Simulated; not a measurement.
# Calculated records

How much does Ta in Cu(111), 2x2 scatter?. The cell holds 44 atoms: 43 Cu and 1 Ta. Its edges and angles: a = 5.112 Å, b = 5.112 Å, c = 23.005 Å, α = 86.8°, β = 93.2°, γ = 120.0°. It derives from Cu. Regions: lead, 24 atoms (24 Cu); scattering region, 20 atoms (19 Cu and 1 Ta). The structure is stacked along c, and the current runs across the ab planes. The calculation used plane-wave DFT, PBE, PAW files; relaxation with the lead's layers held; PAW set soft_1 (and 2 further levels or steps), with cutoff 420 eV, 5×5×1 k-mesh, Fermi-Dirac occupations, smearing width 0.1 eV, face Cu(111), defect Ta, site substitutional, lateral cell 2x2, PAW set soft 1 in one of its runs. The share of channels that pass, rigid is 0.386 and the area resistance, rigid is 1.48 fΩ m². The resistivity per at.% from the area resistance, times 3/4, rigid is 21.3 µΩ cm, the share of channels that pass, relaxed is 0.393 and the area resistance, relaxed is 1.41 fΩ m². The resistivity per at.% from the area resistance, times 3/4, relaxed is 20.2 µΩ cm. It took 3 runs, 14 min in all on 4 threads of Arm Neoverse V1, shared host (the runs of this entry). The plane of defects adds 1.4 fΩ m². Scaled to one atomic per cent that is 27 µΩ cm as it stands and 20 with the factor 3/4 for isotropic scattering on a spherical Fermi surface; with the reflection in place of the resistance taken as linear in the density it would be 7.9. These are rough estimates of the dilute value, not bounds. One Ta in each 2x2 cell reflects 61 % of the lead's channels. Spin-orbit coupling is left out, which matters for Ta. 1 further run is left out: refused by the program, or repeats without effect or without named leads.

[Hosts, paths, dates, database ids (printed as entryN), source tags and the programs' standing remarks are cut or masked in the printed files.]
